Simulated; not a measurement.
# Is Li2Nb in the C11b ordering a stable metal?, part 2 of 3

Question: is the lattice of Li2Nb in the C11b ordering stable, and if so, what are its coupling constant and resistivity?

DFT PBE, scalar-relativistic, plane waves, PAW.

So far. Step 3 (Relaxation): The largest force is now 5.7e-4 eV/Å and the largest stress component 0.024 GPa. The relaxed cell has a = 2.663, c = 15.001 Å (conventional setting).

The structure was built from a prototype and need not be the compound's stable phase.

## Step 4: Tight relaxation

Phonons are second derivatives about the minimum, so the remaining forces must be small: the thresholds are tightened.

Input file input.yaml:

```yaml
crystal:
  lattice:
    - [2.663107425, 0.0, -1.2944e-06]
    - [0.0, 2.663107425, -1.2944e-06]
    - [1.3315573581, 1.3315573581, 7.5003340322]
  atoms:
    - { symbol: Nb, position: [0.0, 0.0, 0.0] }
    - { symbol: Li, position: [0.6632803941, 0.6632803941, 0.6734392118] }
    - { symbol: Li, position: [0.3367196059, 0.3367196059, 0.3265607882] }
kpoints:
  mp_grid: { grid: [12, 12, 12] }
hamiltonian:
  xc: pbe
scf:
  occupations: { method: methfessel_paxton, width: 0.2 }
output:
  forces: true
  stress: true
  eigenvalues: true
relax:
  adjacent_minimum: "off"
  f_tol: 0.001
  max_steps: 60
  cell: { stress_tol: 0.01 }
```

On the command line:

```sh
> dft run input.yaml --threads 4 --pin off --max-ram 8192MiB --backend cpu --events-out ev --progress --plain --runs-dir out
```

Numbers of over 12 decimals in the logs are rounded to 6 here.

What it wrote:

```text
[the first part of the log is left out]
  E_vxc        = -238.655424  (∫ρ·V_xc dr)
  E_paw        = -3115.992674  (= ΣΔE_a)
  E_vpaw       = -133.601935  (= ΣTr[D̂ρ^β])
  E_aug_tail   = 0.000044  (compensation charges beyond the density's cutoff)
  E_ewald      = -935.040750
  E_smearing   = -0.004706  (= −TS)
  E_closure    = 0.000000  (closes the sum)
  Σ components = -4960.738854   (vs F -4960.738854, Δ=0.00e0)
--- Forces (eV/Å), atoms counted from 1 ---
  atom   1  Nb     0.00000000     0.00000000     0.00000000
[...]
0.000000       0.000000       0.004227
  P = ⅓ Tr σ = 0.0014 GPa (0.014 kbar)
--- Band table (eV; the first three rows and the last of 163) ---
[...]
--- Relaxed structure (3 steps of the walk, 2 accepted, 1 SCFs on fresh bases) ---
[...]
cell:  # Å, volume = 53.1837 Å³
    - [2.662777, -3.1453780477913084e-13, -1.294251967834468e-6]
    - [-3.145378047791269e-13, 2.662777, -1.294251967834459e-6]
    - [1.331392, 1.331392, 7.500817]
  atoms:
    - { symbol: Nb, position: [0, 0, 0] }
    - { symbol: Li, position: [0.663304, 0.663304, 0.673392] }
    - { symbol: Li, position: [0.336696, 0.336696, 0.326608] }
```

Elapsed: 5.6 s, on 4 threads of Intel Xeon Platinum 8375C at 2.90GHz (Ice Lake), shared host; peak memory 0.51 GiB.

Little changed from the start: no atom moved by 0.005 Å and no cell edge by 0.1 %.

This step gave:

| Item | Value |
| --- | --- |
| pressure | 0.001386 GPa |

The largest force is now 2.3e-5 eV/Å and the largest stress component 0.0042 GPa, small enough for phonons.

## Step 5: Lattice stability: q 2×2×2, k 6×6×6

Couplings are defined for a stable lattice alone, so phonons come first.

Input file input.yaml:

```yaml
crystal:
  lattice:
    - [2.6627767542, 0.0, -1.2943e-06]
    - [0.0, 2.6627767542, -1.2943e-06]
    - [1.3313920229, 1.3313920229, 7.5008170077]
  atoms:
    - { symbol: Nb, position: [0.0, 0.0, 0.0] }
    - { symbol: Li, position: [0.6633039286, 0.6633039286, 0.6733921428] }
    - { symbol: Li, position: [0.3366960714, 0.3366960714, 0.3266078572] }
kpoints:
  mp_grid: { grid: [6, 6, 6] }
hamiltonian:
  xc: pbe
scf:
  occupations: { method: methfessel_paxton, width: 0.2 }
output:
  eigenvalues: true
phonons:
  method: dfpt
  qmesh: [2, 2, 2]
  temperatures: { t_max: 1000, t_step: 50 }
  qpath:
    path:
      - [[0.0, 0.0, 0.0], [0.5, 0.5, 0.5], [0.5, 0.5, 0.75], [0.5, 0.0, 0.5], [0.0, 0.0, 0.0], [0.0, 0.0, 0.5], [0.48424704, 0.0, 0.74212352]]
      - [[0.51575296, 0.0, 0.25787648], [0.0, 0.0, 0.0]]
      - [[0.5, 0.5, 0.5], [0.51575296, 0.48424704, 0.5]]
      - [[0.48424704, 0.48424704, 0.98424704], [0.0, 0.0, 0.5]]
    npoints: 10
```

What it wrote:

```text
Warning: crystal.symmetry: narrowed to the stabiliser of the run's FFT grids — unitary ops 16 → 4. A phonons.method: dfpt run fills in the rows of the dynamical matrix that it does not solve by its symmetry operations, which is exact only for operations that map its FFT grids onto themselves: filled in by any other, the frequencies could depend on the order in which like atoms are typed, or, by more than the grids' own error, on where the crystal sits among the grids' points. Excluded: 12 operations. The run can therefore solve more perturbations, solve them on more k-points, or both, and cost more. [rest of the remark cut]
[...]
Crystal: 3 atoms, lattice volume = 53.184 Å³
Basis set: ecut = 420 eV, 1029 PW (Γ), exchange–correlation on 36×36×108 points (8 copies of the dense FFT grid, shifted against one another)
Bands: 14, of which v1, the nominal top of the filled ones, is band 10 counted from 1 (9 counted from 0)
Symmetry: 16 space group operations
k-points: 68 of 216 (irreducible under 4 space group operations)
[...]
SCF iter   1: F=—  HF=-4960.715629 eV  |F-HF|=—  |Δ(HF+E_count)|=         —  Δρ=5.74e-3  dr2=1.23e-2  ethr=1.77e-3  ⟨swp⟩=4.7  Hψ=4661  notcnv=0
[...]
SCF iter   9: F=-4960.714060 eV  HF=-4960.714060 eV  |F-HF|=9.09e-13  |Δ(HF+E_count)|=  1.46e-11  S|Δr|=    0.00e0  Δρ=3.63e-8  dr2=4.51e-13  ethr=1.00e-12  ⟨swp⟩=3.5  Hψ=4302  notcnv=0
SCF 1 converged in 9 iterations: F = -4960.714060 eV  dr2 = 4.51e-13
[...]
phonons: the bands overlap, so this run is a metal and interpolates without the dipole-dipole term. If the crystal is really an insulator or semiconductor, its LO-TO splitting is missing
NSCF: frozen V_eff on 30 k-points
WARN: eigensolver did not converge in 2 slots of this pass, the one above among them; of largest residual over every band (k=28): 1 band(s) unlocked (lowest unlocked band 13, counted from 0; max residual 1.22e-5 eV among the unlocked bands, 1.22e-5 eV over every band); of lowest unlocked band (k=28): band 13
[...]
DFPT response loops at q = (0, 0, 0) (fractional): preconditioner auto → Kerker (q_TF=auto, 2.298 Å⁻¹) (partly filled bands, converged f_vac=0.000); β = 1.00, the filter's whole step (`scf.mixing.beta` (0.50) is not read by the response loops under this deck's `scf.mixing.preconditioner`; to damp them name `kerker` or `kerker_dos`, under which they read `scf.mixing.beta`, and type it under 1.00, their step now; both keys bind the ground state too); Broyden in place of MSR1
[...]
SCF converged after 9 iterations
Stability not checked: this state was not tested for a lower state beside it, because cold or Methfessel-Paxton smearing, or corrected tetrahedra, fill the levels in a way that the test cannot read (fill_not_monotonic; see scf.lower_state_search)
Free energy (F): -4960.714060 eV
[...]
Internal energy: -4960.710046 eV  (E = F + TS)
E sigma→0 (E₀):  -4960.713057 eV
Entropy (-TS):   -0.004014 eV (-1.338 meV/atom)
Fermi energy:    6.836698 eV
[...]
--- Band table (eV; the first three rows and the last of 68) ---
  k-point 0: bands = [... 6 lower, 2.1339, 4.0770, 4.2802, 5.4485, 6.1051, 10.4344, 10.4344, 12.4682]
  k-point 1: bands = [... 6 lower, 2.1544, 4.0375, 4.2802, 5.2568, 6.3852, 10.4347, 10.4347, 12.4682]
  k-point 2: bands = [... 6 lower, 2.1983, 3.9485, 4.2801, 5.0516, 6.7867, 10.4354, 10.4354, 12.0557]
  k-point 67: bands = [... 6 lower, 3.0870, 6.0922, 6.1204, 9.1224, 10.5919, 11.6560, 11.8104, 13.5331]
--- Phonons (Γ-DFPT): 4 representative perturbations + reference (Σ response iterations 12) ---
  ASR residual: 2.807e-5 → 0.000e0 eV/Å²; symmetrization residual: 8.041e-7 eV/Å²
  The last average, over the group as it would stand without the narrowing to the FFT grids, took up to 1.007e-6 eV/Å² of the zone centre's force constants
  ASR residual per site (eV/Å²): 2.81e-5 2.29e-5 2.29e-5
  Γ frequencies (cm⁻¹): 0.00 0.00 0.00 169.74 169.74 182.01 182.01 272.24 324.94
--- Phonons (arbitrary-q DFPT): 6 irreducible q on the 2×2×2 mesh ---
  q = [0.0000, 0.0000, 0.0000] (star 1, of the zone-centre solve; hermiticity 4.89e-7, symmetrization 4.71e-13, taken by the last average 3.06e-7): -0.00 0.00 0.00 169.74 169.74 182.01 182.01 272.24 324.94
  q = [0.0000, 0.0000, -0.5000] (star 1, 4 solved perturbations in 360 linear systems a pass and spin channel, the states on 112 of 216 k-point pairs; hermiticity 2.56e-7, symmetrization 5.66e-13, taken by the last average 5.56e-7): 29.39 29.39 49.09 155.79 155.79 191.90 191.90 252.28 319.59
  q = [0.0000, -0.5000, 0.0000] (star 2, 6 solved perturbations on 112 of 216 k-point pairs; hermiticity 2.93e-7, symmetrization 8.55e-15, taken by the last average 6.65e-8): -219.91 -99.33 84.30 102.23 206.97 273.97 284.85 391.48 392.07
[...]
sum rule: each row above includes the acoustic sum rule's correction from the zone centre's row sums; it moved no ω² by more than (0.97 cm⁻¹)²
  mesh force constants: q→R imaginary residual 8.92e-18; ASR residual 2.807e-5 → 0.000e0 eV/Å²; symmetrization residual 4.441e-15 eV/Å²
  interpolated dispersion: 94 rows × 9 modes
  density of states and harmonic sums: on the 24×24×8 q-mesh, interpolated from the force constants of a 2×2×2 supercell (no non-analytic term)
  largest difference from the sums on the solved wave vectors: F 1.89e-2 eV, S 3.53e-5 and C_V 2.71e-5 eV/K
  zero-point energy: 0.118409 eV/cell   skipped modes (ω ≤ 0): 1085, of them read as no rigid motion or as one in doubt: 1082 (1.372e0 modes/cell left out, lowest -219.91 cm⁻¹)   left out of the sums: 1.53e-1 of the cell's modes: C_V's classical limit lies that fraction below 3 k_B per atom; for a crystal, a wire or a layer, F and S can be off by more, and a phonons.interpolated_qmesh denser along its periods is the remedy for the sampling
```

The job ended after 34 s (4 threads; peak memory 0.6 GiB; 2.1 min of CPU time).

The column dr2 measures how far the density is from self-consistency, as an energy; F and HF (Harris–Foulkes) agree once it is small.

Numbers from this step:

```
share of imaginary modes in the plain interpolation between solved wavevectors : 0.1542
highest frequency, solved or plainly interpolated                              : 419.4 cm⁻¹
```

Solved on the 2×2×2 mesh alone; all other wavevectors are interpolated. Phonon branches along the path, in cm⁻¹:

```
     point  branch 1  branch 2  branch 3  branch 4  branch 5  branch 6  branch 7  branch 8  branch 9
         Γ         0         0         0       170       170       182       182       272       325
   halfway      -156       121       134       258       284       286       302       310       311
         X       -88       165       179       251       257       395       396       417       419
   halfway       -88       167       177       252       256       395       396       418       419
         P       -88       172       172       253       255       395       395       418       418
   halfway      -167        99       190       264       270       293       296       400       400
         N      -220       -99        84       102       207       274       285       392       392
   halfway      -150       -72       131       150       151       260       290       312       316
         Γ         0         0         0       170       170       182       182       272       325
   halfway        20        20        33       162       162       188       188       263       322
         M        29        29        49       156       156       192       192       252       320
   halfway      -154       -68       130       147       155       252       289       306       314
         S      -220       -99        86       101       207       272       287       391       392
jump to S0      -220       -99        86       101       207       272       287       391       392
   halfway      -152       -74       130       149       154       263       292       317       318
         Γ         0         0         0       170       170       182       182       272       325
 jump to X       -88       165       179       251       257       395       396       417       419
   halfway       -88       165       179       251       257       395       396       417       419
         R       -89       165       179       251       257       394       395       417       419
 jump to G       -89       165       179       251       257       394       395       417       419
   halfway      -166       121       127       249       279       291       295       303       308
         M        29        29        49       156       156       192       192       252       320
```

The phonon branches as a text plot (rows in cm⁻¹; labels by their first letter):

```
    406 |        ***********                          ***
    379 |       ***  **     ***              ***       ***
    353 |      **      *                    *   **       *
    326 |****  *               *************     *****    *   ***
    300 |    **         *    *****        ***** ****      ****
    273 |********      ***************       ********* *** **
    246 |   *** ******** *       *    *******      *  ***********
    220 |  **             * *     *     **    *     *        **
    193 |***            **** **   *******   ** **   **        ***
    166 |**     ********   *   * ******* ***     *********     **
    140 |     ***      *   *   ***      ****     ***     ***
    113 |    **             ****           *******         **
     86 |   *           *   ***          *   ***             *
     60 |  *             *        *     *           *         * *
     33 | *                        * ***             *         **
      7 |*                          **
    -20 |                         **    *           **         *
    -47 | *               *             **
    -73 |                  *   ****       **     ****
   -100 |  *      *****     ***          *  *****     **      *
   -127 |   *    *     *         *                 *    *    *
   -153 |    ****               *         *       *      ****
   -180 |               **     *           *     *
   -207 |                 *****             *****
         Γ         X P      N       Γ  M     S|S     R|G        M
```

Lowest modes at the softest wavevector of the mesh. The modes at q = (0.500, 0.000, 0.500) (shares of kinetic energy by element, %) (negative means imaginary):

| mode | frequency (cm⁻¹) | Nb % | Li % |
| --- | --- | --- | --- |
| 1 | -219.9 | 98 | 2 |
| 2 | -99.3 | 100 | 0 |
| 3 | 84.3 | 0 | 100 |
| 4 | 102.2 | 0 | 100 |
| 5 | 207.0 | 100 | 0 |
| 6 | 274.0 | 0 | 100 |

Displacements in mode 1 (-219.9 cm⁻¹), the largest set to 1, in the home cell:
```
Nb1 -0.02  0.00  1.00
Li2  0.31  0.00  0.12
Li3  0.31  0.00  0.12
```

Displacements in mode 6 (274.0 cm⁻¹), the largest set to 1, in the home cell:
```
Nb1  0.01  0.00  0.02
Li2 -0.13  0.00 -1.00
Li3 -0.13  0.00 -1.00
```

Among the solved wavevectors the lowest mode, translations apart, is -220 cm⁻¹, imaginary.

[end of part 2 of 3]

[Logs are printed without paths, hosts, clocks, repeated set-up lines and the standing remarks that a program may print on its own settings, such as how far it seeks lower states.]

[Hosts, paths, dates, database ids (printed as entryN), source tags and the programs' standing remarks are cut or masked in the printed files.]
